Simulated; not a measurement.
**Quasiparticle gap of Si2MoN4 (monolayer)**

Aim: the quasiparticle gap of Si2MoN4 (monolayer), starting from PBEsol.

Method: PBEsol, then G0W0 on it, plane waves, PAW.

### 1. The starting structure

The cell holds 7 atoms: 1 Mo, 4 N and 2 Si. Its edges and angles: a = 2.890 Å, b = 2.890 Å, c = 37.100 Å, α = 90.0°, β = 90.0°, γ = 120.0°. Vacuum lies along c.

The structure was relaxed with PBEsol. The runs that relaxed it are not among those shown. The default PAW set here is soft_2. Its files were made with PBE. The Coulomb interaction is cut off across the vacuum.

### 2. The PBEsol band structure

Levels along a band path and on the mesh show where this functional puts the band edges.

This step: DFT, PBEsol, plane waves, PAW.

Input file input.yaml:

```yaml
crystal:
  lattice:
    - [2.8898995582, 0.0, 0.0]
    - [-1.4449497791, 2.5027264318, 0.0]
    - [0.0, 0.0, 37.1]
  atoms:
    - { symbol: Mo, position: [0.0, 0.0, 0.5] }
    - { symbol: "N", position: [0.3333333333, 0.6666666667, 0.5332982287] }
    - { symbol: "N", position: [0.3333333333, 0.6666666667, 0.4667017713] }
    - { symbol: Si, position: [0.3333333333, 0.6666666667, 0.5802011075] }
    - { symbol: Si, position: [0.3333333333, 0.6666666667, 0.4197988925] }
    - { symbol: "N", position: [0.6666666667, 0.3333333333, 0.5939103712] }
    - { symbol: "N", position: [0.6666666667, 0.3333333333, 0.4060896288] }
  periodic: [true, true, false]
kpoints:
  mp_grid: { grid: [9, 9, 1] }
  band_path:
    path:
      - [0, 0, 0]
      - [0.5, 0, 0]
      - [0.3333333333333, 0.3333333333333, 0]
      - [0, 0, 0]
    npoints: 10
hamiltonian:
  xc: pbesol
scf:
  occupations: { method: fermi_dirac, width: 0.02 }
  n_extra_bands: 6
output:
  eigenvalues: true
  write_density: true
  write_potential: true
  elf: true
  volumetric_format: npy
```

Started as:

```bash
$ dft run input.yaml --threads 3 --pin off --max-ram 92160MiB --backend cuda --events-out ev --progress --plain --runs-dir out --devices 1 --max-vram 13GiB
```

Numbers of over 12 decimals in the logs are rounded to 6 here.

Log:

```text
scf.n_extra_bands = 6 over 21 filled bands (N_el = 42.0): the run solves 27 bands
GPUs: using 1 of 1 available (devices: 1).
Engine: dft, x86_64-unknown-linux-gnu
Pseudopotentials: kind: paw
Pseudopotential: Mo, paw, valence charge 14, recommended cutoff 420 eV (normal), Mo.paw
Pseudopotential: N, paw, valence charge 5, recommended cutoff 420 eV (normal), N.paw
Pseudopotential: Si, paw, valence charge 4, recommended cutoff 420 eV (normal), Si.paw
Functional definition: PBEsol
  exchange = pbesol_x
  correlation = pbesol_c
device memory: the entry about to start is reckoned to put 2.0 GiB on a device that reports 38.4 GiB free (of which the cap on the GPU budget leaves the run 13.0 GiB)
GPU FFT provider: cuFFT
GPU libraries: cuBLAS 13.8.2, cuFFT 12.4.0, cuSOLVER 12.3.4
Crystal: 7 atoms, lattice volume = 268.330 Å³
Basis set: ecut = 420 eV, 5259 PW (Γ)
Bands: 27, of which v1, the nominal top of the filled ones, is band 21 counted from 1 (20 counted from 0)
Symmetry: 12 space group operations
Space group: P-6m2 (ITA 187), of the structure as read, at distance tolerance 6.4e-5 Å
k-points: 12 of 81 (time reversal used)
Non-local potential: Mo, projectors of the file, l = 0: 3, l = 1: 2, l = 2: 2, l = 3: 1
Non-local potential: N, projectors of the file, l = 0: 2, l = 1: 2, l = 2: 1
Non-local potential: Si, projectors of the file, l = 0: 2, l = 1: 2, l = 2: 2
PAW form: soft (Blöchl's): semilocal exchange-correlation on the pseudo side does not see the compensation charge
PAW frozen core: Mo, regenerated for the run's functional, and the local potential with it (the file was generated under x = pbe(κ = 0.804, μ = 0.219515), c = pbe(β = 0.066725))
PAW frozen core: N, regenerated for the run's functional, and the local potential with it (the file was generated under x = pbe(κ = 0.804, μ = 0.219515), c = pbe(β = 0.066725))
PAW frozen core: Si, regenerated for the run's functional, and the local potential with it (the file was generated under x = pbe(κ = 0.804, μ = 0.219515), c = pbe(β = 0.066725))
PAW one-centre angular grid: Mo, 590 points (default); XC on 64 Gauss nodes
PAW one-centre angular grid: N, 110 points (default); XC on 64 Gauss nodes
PAW one-centre angular grid: Si, 110 points (default); XC on 64 Gauss nodes
Initial density: superposition of atomic densities (neutral atoms: chi_scale 0, normalization atom), corrected by the library's trained network
Initial wavefunctions: pseudopotential atomic-orbital guess
GPU buffer pool allocated for 100000 grid points (all kernels)
GPU transforms: local potential and band sums: pruned to the plane-wave sphere, on 20×20×250
Functional: x = pbesol(κ = 0.804, μ = 0.123457), c = pbesol(β = 0.046)
SCF iter   1: F=—  HF=-7661.919650 eV  |F-HF|=—  |Δ(HF+E_count)|=         —  Δρ=6.80e-3  dr2=1.10e-1  ethr=1.77e-3  ⟨swp⟩=15.6  Hψ=2990  notcnv=0
preconditioner: auto → Resta (q_TF=auto, 2.003 Å⁻¹)  ε∞=2.3  [insulator: Δε(μ)=1.755 eV  Ē_g=11.446 eV  σ=0.020 eV  W_gap=1.00  n_scr=22 (ndim 8)  ℏωp=13.2 eV  f_vac=0.722  D(μ)=0.00/eV (n_scr^D=0)  ε∞_Penn≈2.3  vacuum switching on, ρ_ref=9.5e-3 e/Å³]
SCF iter   2: F=—  HF=-7661.894968 eV  |F-HF|=—  |Δ(HF+E_count)|=   2.47e-2  Δρ=2.34e-3  dr2=1.37e-2  ethr=2.61e-4  ⟨swp⟩=3.4  Hψ=870  notcnv=0  defer=24
SCF iter   3: F=—  HF=-7661.895627 eV  |F-HF|=—  |Δ(HF+E_count)|=   6.59e-4  Δρ=1.43e-3  dr2=5.68e-3  ethr=3.27e-5  ⟨swp⟩=3.2  Hψ=790  notcnv=0  defer=24
SCF iter   4: F=—  HF=-7661.895546 eV  |F-HF|=—  |Δ(HF+E_count)|=   8.05e-5  Δρ=6.47e-4  dr2=6.49e-4  ethr=1.35e-5  ⟨swp⟩=2.6  Hψ=537  notcnv=0  defer=24
SCF iter   5: F=—  HF=-7661.896086 eV  |F-HF|=—  |Δ(HF+E_count)|=   5.39e-4  Δρ=1.99e-4  dr2=1.35e-4  ethr=1.55e-6  ⟨swp⟩=3.4  Hψ=733  notcnv=0  defer=24
SCF iter   6: F=—  HF=-7661.896076 eV  |F-HF|=—  |Δ(HF+E_count)|=   9.79e-6  Δρ=5.62e-5  dr2=1.03e-5  ethr=3.21e-7  ⟨swp⟩=3.1  Hψ=644  notcnv=0  defer=24
SCF iter   7: F=—  HF=-7661.895916 eV  |F-HF|=—  |Δ(HF+E_count)|=   1.60e-4  Δρ=1.81e-5  dr2=1.20e-6  ethr=2.45e-8  ⟨swp⟩=3.2  Hψ=729  notcnv=0  defer=24
SCF iter   8: F=-7661.895917 eV  HF=-7661.895917 eV  |F-HF|=1.75e-8  |Δ(HF+E_count)|=   8.87e-7  Δρ=5.06e-6  dr2=7.49e-8  ethr=2.38e-10  ⟨swp⟩=15.0  Hψ=1925  notcnv=0
SCF 1 converged in 8 iterations: F = -7661.895917 eV  dr2 = 7.49e-8
  greatest PAW one-centre occupation: 0.999 electrons in one spin orbital (limit 2), on the Mo atom at site 0 (counted from 0), in its partial waves of l = 0
device memory: the entry about to start is reckoned to put 2.3 GiB on a device that reports 39.7 GiB free (of which the cap on the GPU budget leaves the run 13.0 GiB)
NSCF: frozen V_eff on 31 k-points, pencils in batches of 32, up to order 120
WARN: The output density's exchange-correlation potential varies sharply where the density is thin. Do not read a vacuum level from v_tot or v_xc, or from such a field of the output density. On a cell that repeats whose density bears no net charge and no dipole along the vacuum's axis use v_es (v_loc + v_h of the components); under efield.dipole_correction with no amplitude use v_es + v_field, which holds any externa [...]
SCF converged after 8 iterations
Free energy (F): -7661.895917 eV
Harris-Foulkes:  -7661.895917 eV  (|F-HF|=1.75e-8)
Internal energy: -7661.895917 eV  (E = F + TS)
E sigma→0 (E₀):  -7661.895917 eV
Fermi energy:    -4.526948 eV
--- Per-component energies (eV) ---
  E_band       = -816.698212
  E_kinetic    = 1063.997816
  E_local      = -149067.112752  (includes V_loc(G=0)·N_el)
  E_nonlocal   = 374.318076
  E_hartree    = 73836.447060
  E_xc         = -535.408457
  E_vxc        = -633.553283  (∫ρ·V_xc dr)
  E_paw        = -4632.233245  (= ΣΔE_a)
  E_vpaw       = -227.245599  (= ΣTr[D̂ρ^β])
  E_aug_tail   = 0.000480  (compensation charges beyond the density's cutoff)
  E_ewald      = 71297.710290
  E_core_change = 0.384816  (= ΣΔE_core)
  E_smearing   = -0.000000  (= −TS)
  E_closure    = -0.000000  (closes the sum)
  Σ components = -7661.895917   (vs F -7661.895917, Δ=0.00e0)
--- Band table (eV; the first three rows and the last of 12) ---
  k-point 0: bands = [... 17 lower, -8.0332, -8.0332, -7.7588, -5.3841, -2.5572, -2.5572, -2.2696, -2.2696, ... 2 higher]
  k-point 1: bands = [... 17 lower, -8.2899, -8.2674, -7.5583, -5.6478, -2.7357, -2.6017, -2.3482, -1.9393, ... 2 higher]
  k-point 2: bands = [... 17 lower, -8.6903, -8.6165, -7.6874, -6.3897, -2.6622, -2.6462, -2.0682, -1.2382, ... 2 higher]
  k-point 11: bands = [... 17 lower, -8.4712, -8.0374, -7.6668, -5.7557, -3.6559, -1.2555, -0.3892, -0.3225, ... 2 higher]
```

The job ended after 11 s (1 × NVIDIA H100 80GB HBM3 (shared by 6 runs) with 3 threads of AMD EPYC 7R13 (Zen 3), shared host; peak memory 0.96 GiB).

Numbers from this step:

* filled bands: 21
* gap: 1.728 eV
* valence top at: Γ
* conduction bottom at: K
* least direct gap: 2.100 eV
* cell height: 37.1 Å
* thickness between outer atoms: 6.968 Å
* ionisation potential (top face): 5.384 eV
* electron affinity (top face): 3.656 eV

Over mesh and path the gap is 1.728 eV, from k = Γ to k = (0.333, 0.333, 0.000). The least direct gap found is 2.100 eV, at k = (0.333, 0.333, 0.000). The program's warnings for this run: xc potential rough in thin density.

Electronic bands along the path, in eV, zero at the top of the highest nominally filled band:

```csv
point,band 18,band 19,band 20,band 21,band 22,band 23,band 24,band 25
Γ,-2.65,-2.65,-2.37,0.00,2.83,2.83,3.11,3.11
halfway,-3.39,-3.05,-2.31,-1.16,2.73,2.78,3.37,4.32
M,-2.80,-2.03,-1.97,-1.07,2.30,2.80,3.15,3.50
halfway,-3.22,-2.48,-2.12,-0.78,2.44,3.58,3.85,4.21
K,-3.09,-2.65,-2.28,-0.37,1.73,4.13,4.99,5.06
halfway,-2.96,-2.76,-2.36,-1.34,2.75,2.97,3.53,4.56
Γ,-2.65,-2.65,-2.37,0.00,2.83,2.83,3.11,3.11
```

Valence density in the ca plane at fractional y = 0.667, with atoms of N and Si within 0.2 Å of it. It is the smooth field of the valence electrons, not physical close to the nuclei.

Ten steps, logarithmic in the rise over the least value, from '0' (0.0 e/Å³) to '9' (3.5 e/Å³), each cell a mean:
```
00000000000135665433445776543334665421000000
00000000000235665433445776443334665421000000
00000000000135665445566666665445665421000000
00000000000124554567887556887654554310000000
00000000000124433579998557999864344310000000
00000000000124433579998557999864344310000000
00000000000124554567887556888654554310000000
00000000000135665445666666665445665321000000
```
Columns run along c (16.0 Å, from fractional 0.27 to 0.70 of the cell), rows up along a (2.9 Å). Atoms in or near the plane, at fractional coordinates: N at (0.53, 0.33), N at (0.47, 0.33), Si at (0.58, 0.33), Si at (0.42, 0.33).

ELF in the ca plane at fractional y = 0.667, with atoms of N and Si within 0.2 Å of it. It is the smooth field of the valence electrons, not physical close to the nuclei.

Ten even steps from '0' (0.00) to '9' (0.88), each cell a mean:
```
00000000001367876211211452121115787642000000
00000000001367776201211452121015787642000000
00000000000246886335653222565324787531000000
00000000000124543378886215888852455310000000
00000000000012222598357327737972212100000000
00000000000012122598357327626982212100000000
00000000000024542488887215888852354310000000
00000000000246885335763222576424787531000000
```
Columns run along c (16.0 Å, from fractional 0.27 to 0.70 of the cell), rows up along a (2.9 Å). Atoms in or near the plane, at fractional coordinates: N at (0.53, 0.33), N at (0.47, 0.33), Si at (0.58, 0.33), Si at (0.42, 0.33).

### 3. The quasiparticle correction

G0W0 replaces the xc potential by a self-energy built once from the orbitals of the start. Levels are corrected in the window of bands that the input names, at points of the mesh.

This step: G0W0 on PBEsol, plane waves, PAW.

input.yaml, the sections that differ from step 2:

```yaml
kpoints:
  mp_grid: { grid: [9, 9, 1] }
scf:
  occupations: { method: fixed }
  convergence: { dr2_threshold: 1.0e-10 }
gw:
  n_empty_bands: 702
  ecut_chi: 110.0
  qp_bands: [v2, c2]
  qp_kpoints: band_edges
  screening: { model: contour_deformation }
# crystal, hamiltonian: as in step 2
# output: removed
```

Log:

```text
GPUs: using 1 of 1 available (devices: 1).
[...]
GPU FFT provider: cuFFT
GPU libraries: cuBLAS 13.8.2, cuFFT 12.4.0, cuSOLVER 12.3.4
Crystal: 7 atoms, lattice volume = 268.330 Å³
Basis set: ecut = 420 eV, 5259 PW (Γ)
Bands: 28, of which v1, the nominal top of the filled ones, is band 21 counted from 1 (20 counted from 0)
Symmetry: 12 space group operations
[...]
k-points: 12 of 81 (time reversal used)
[...]
GPU buffer pool allocated for 100000 grid points (all kernels)
[...]
SCF iter   1: F=—  HF=-7661.918892 eV  |F-HF|=—  |Δ(HF+E_count)|=         —  Δρ=6.74e-3  dr2=1.08e-1  ethr=1.77e-3  ⟨swp⟩=8.0  Hψ=2291  notcnv=0  defer=59
[...]
SCF iter  12: F=-7661.895917 eV  HF=-7661.895917 eV  |F-HF|=7.28e-11  |Δ(HF+E_count)|=  5.82e-11  Δρ=6.81e-8  dr2=1.37e-11  ethr=1.00e-12  ⟨swp⟩=22.1  Hψ=2092  notcnv=0
SCF 1 converged in 12 iterations: F = -7661.895917 eV  dr2 = 1.37e-11
[...]
NSCF: frozen V_eff on 12 k-points, pencils in batches of 32, up to order 112
the band table was solved once the SCF had ended and its energy, with any forces and stress, was formed, with the checks that follow a solve (2454 applications of the Hamiltonian). They found nothing against the state; the energy, forces and stress were not computed again (output.eigenvalues in the input reference)
[...]
NSCF: frozen V_eff on 12 k-points
G₀W₀ screening: q 1/12
[... further progress lines ...]
[...]
SCF converged after 12 iterations
Free energy (F): -7661.895917 eV
[...]
Internal energy: -7661.895917 eV  (E = F + TS)
E sigma→0 (E₀):  -7661.895917 eV
Fermi energy:    -5.384465 eV
[...]
--- Band table (eV; the first three rows and the last of 12) ---
  k-point 0: bands = [... 17 lower, -8.0336, -8.0336, -7.7592, -5.3845, -2.5576, -2.5576, -2.2700, -2.2700, ... 3 higher]
  k-point 1: bands = [... 17 lower, -8.2902, -8.2678, -7.5587, -5.6481, -2.7361, -2.6021, -2.3486, -1.9397, ... 3 higher]
  k-point 2: bands = [... 17 lower, -8.6907, -8.6169, -7.6879, -6.3901, -2.6625, -2.6465, -2.0685, -1.2386, ... 3 higher]
  k-point 11: bands = [... 17 lower, -8.4716, -8.0378, -7.6672, -5.7561, -3.6563, -1.2558, -0.3895, -0.3228, ... 3 higher]
  ° read free of the cell's end (the report's vacuum.weakly_bound_levels)
--- G₀W₀: contour deformation, 7 samples at zero and on the imaginary axis and 2 off it, 81 q-points, 702 empty bands' worth ---
  eigenvalues of the whole cell's RPA ε∞ on this k-mesh (on a slab, of 1 + 4πα/V) = 1.2054, 3.0864, 3.0864; static W/v taken at q = 0 is 0.506264
  gw.qp_kpoints: band_edges: 9 of 12 stored k-points solved, in 1 pass; an edge of the gap read off the rows below is read off those points alone
    valence top: of the k-points left out ik 7 came nearest to being solved in a further pass, in band 21 (counted from 1, as in the quasiparticle table): it holds the edge there only if its correction is more favourable than any solved in that band by at least 1.141 eV; those differ by 0.182 eV
    conduction bottom: of the k-points left out ik 9 came nearest to being solved in a further pass, in band 22 (counted from 1, as in the quasiparticle table): it holds the edge there only if its correction is more favourable than any solved in that band by at least 0.975 eV; those differ by 0.087 eV
    ik  band        ε_KS         Σx   Σc(E_QP)       V_xc       Z   E_QP_lin       E_QP  E_QP is
     0    20     -7.7592   -21.1349     3.2068   -17.2714  0.7551    -8.4250    -8.4158  root
     0    21     -5.3845   -20.9102     0.9082   -19.9155  0.7551    -5.4710    -5.4708  root
     0    22     -2.5576   -15.1575    -4.1587   -20.1780  0.7463    -1.6796    -1.6958  root
     0    23     -2.5576   -15.1575    -4.1587   -20.1780  0.7463    -1.6796    -1.6958  root
     1    20     -7.5587   -21.6048     3.1445   -17.9038  0.7543    -8.1213    -8.1151  root
     1    21     -5.6481   -20.9982     1.1028   -19.7902  0.7528    -5.7535    -5.7533  root
     1    22     -2.7361   -14.4333    -4.0932   -19.3726  0.7557    -1.8753    -1.8901  root
     1    23     -2.6021   -15.2737    -4.1829   -20.3219  0.7468    -1.7205    -1.7368  root
     2    20     -7.6879   -21.3843     3.1948   -17.5830  0.7530    -8.3023    -8.2943  root
     2    21     -6.3901   -20.5803     1.3249   -19.1293  0.7475    -6.5166    -6.5163  root
     2    22     -2.6625   -15.5961    -4.3171   -20.7970  0.7475    -1.7619    -1.7788  root
     2    23     -2.6465   -14.7195    -4.1430   -19.7097  0.7537    -1.7836    -1.7993  root
     3    20     -7.6046   -21.2444     3.2144   -17.3449  0.7531    -8.2998    -8.2896  root
     3    21     -6.6881   -20.2269     1.4554   -18.5837  0.7488    -6.8765    -6.8758  root
     3    22     -2.5524   -16.2477    -4.6457   -21.8199  0.7447    -1.6060    -1.6259  root
     3    23     -2.5149   -14.1809    -4.3670   -19.4266  0.7543    -1.6182    -1.6362  root
     4    20     -7.3938   -21.3645     3.2600   -17.3782  0.7539    -8.1310    -8.1200  root
     4    21     -6.4954   -20.0772     1.4078   -18.4425  0.7557    -6.7233    -6.7224  root
     4    22     -2.9733    -8.7151    -4.3331   -13.8971  0.7956    -2.1119    -2.1245  root
     4    23     -2.5353   -10.1447    -4.4395   -15.4915  0.7806    -1.6108    -1.6280  root
     5    20     -7.5563   -21.7738     3.1436   -18.1098  0.7531    -8.0820    -8.0767  root
     5    21     -6.1742   -20.8211     1.2954   -19.4051  0.7488    -6.2950    -6.2948  root
     5    22     -2.7646   -14.8622    -4.1262   -19.8361  0.7541    -1.9022    -1.9169  root
     5    23     -2.5632   -15.3576    -4.2600   -20.4869  0.7471    -1.6768    -1.6939  root
     8    20     -7.3875   -21.5169     3.2849   -17.5150  0.7532    -8.1149    -8.1045  root
     8    21     -6.2947   -20.6252     1.3381   -19.1181  0.7546    -6.4642    -6.4637  root
     8    22     -2.6604   -16.9426    -4.4691   -22.3246  0.7400    -1.7269    -1.7476  root
     8    23     -2.4178    -9.2696    -4.4959   -14.6379  0.7874    -1.5309    -1.5456  root
    10    20     -7.7315   -21.3901     3.3385   -17.3019  0.7503    -8.4937    -8.4813  root
    10    21     -6.1285   -20.8616     1.0992   -19.6656  0.7533    -6.2254    -6.2252  root
    10    22     -3.1347   -17.1684    -3.8883   -21.9242  0.7454    -2.2518    -2.2671  root
    10    23     -1.4414   -16.0769    -5.2867   -22.2815  0.7273    -0.4939    -0.5235  root
    11    20     -7.6672   -20.9708     3.0152   -17.2084  0.7530    -8.4265    -8.4144  root
    11    21     -5.7561   -20.7890     0.7318   -20.0124  0.7569    -5.8009    -5.8009  root
    11    22     -3.6563   -17.2374    -3.4619   -21.5390  0.7507    -2.8047    -2.8166  root
    11    23     -1.2558   -15.9516    -5.3571   -22.2124  0.7244    -0.3240    -0.3521  root
```

The job ended after 2.6 min (1 × NVIDIA H100 80GB HBM3 (shared by 6 runs) with 3 threads; peak memory 3.1 GiB).

This step gave:

```
bands summed                                    : 723
plane waves in the screening matrix             : 765
q-points in the mesh                            : 81
G0W0 gap over the corrected points              : 2.654 eV
k of the valence top                            : 0, 0, 0
k of the conduction bottom                      : 0.3333, 0.3333, 0
starting gap on the mesh                        : 1.728 eV
Z at the valence top                            : 0.7551
Z at the conduction bottom                      : 0.7507
least direct G0W0 gap over the corrected points : 2.984 eV
```

Over 9 of 12 irreducible mesh points the G0W0 gap is 2.654 eV, from k = Γ to k = (0.333, 0.333, 0.000). The PBEsol gap of this run on the mesh is 1.728 eV. The two states that bound the G0W0 gap lie that far apart at the start, so the correction of the gap is 2.654 − 1.728 = +0.926 eV.

Labels follow the order of the start: v1 is the top filled band, c1 the lowest empty one; levels that stay degenerate share a row, the window can cut a multiplet, doubted levels are not marked in this list, bands outside the window were not corrected, and the list may be a part of the corrected levels. Levels before and after the correction, in eV, zero at the valence-band top of each column:

```csv
,conduction bottom,valence top
Kohn-Sham,1.73,0.00
G0W0,2.65,0.00
```

```csv
,level,occupation,energy (eV)
Kohn-Sham,Γ v2,2,-2.375
Kohn-Sham,Γ v1,2,0.000
Kohn-Sham,Γ c1-c2,0,2.827
Kohn-Sham,(0.333 0.333 0) v2,2,-2.283
Kohn-Sham,(0.333 0.333 0) v1,2,-0.372
Kohn-Sham,(0.333 0.333 0) c1,0,1.728
Kohn-Sham,(0.333 0.333 0) c2,0,4.129
G0W0,Γ v2,2,-2.945
G0W0,Γ v1,2,0.000
G0W0,Γ c1-c2,0,3.775
G0W0,(0.333 0.333 0) v2,2,-2.944
G0W0,(0.333 0.333 0) v1,2,-0.330
G0W0,(0.333 0.333 0) c1,0,2.654
G0W0,(0.333 0.333 0) c2,0,5.119
```

The parts of the quasiparticle energy for the two states that bound the G0W0 gap, in eV on the run's own scale (QP = start + Σx + Σc − Vxc, with Σc at the quasiparticle energy):

```csv
edge,k,band,start,Σx,Σc,Vxc,Z,QP
valence top,Γ,21,−5.385,−20.910,0.908,−19.916,0.755,−5.471
conduction bottom,"(0.333, 0.333, 0.000)",22,−3.656,−17.237,−3.462,−21.539,0.751,−2.817
```

[end of part 1 of 2]

[Paths, hosts, dates, memory and timing lines, banners, echoed tables and standing remarks are left out of the program output.]

[Logs are printed without paths, hosts, clocks, repeated set-up lines and the standing remarks that a program may print on its own settings, such as how far it seeks lower states.]

[Runs of the session that timed out or met a known fault of the program may be left out.]

[Cells called generated may have been cut or substituted from an entry of the Crystallography Open Database or the Materials Project.]

[Hosts, paths, dates, database ids (printed as entryN), source tags and the programs' standing remarks are cut or masked in the printed files.]
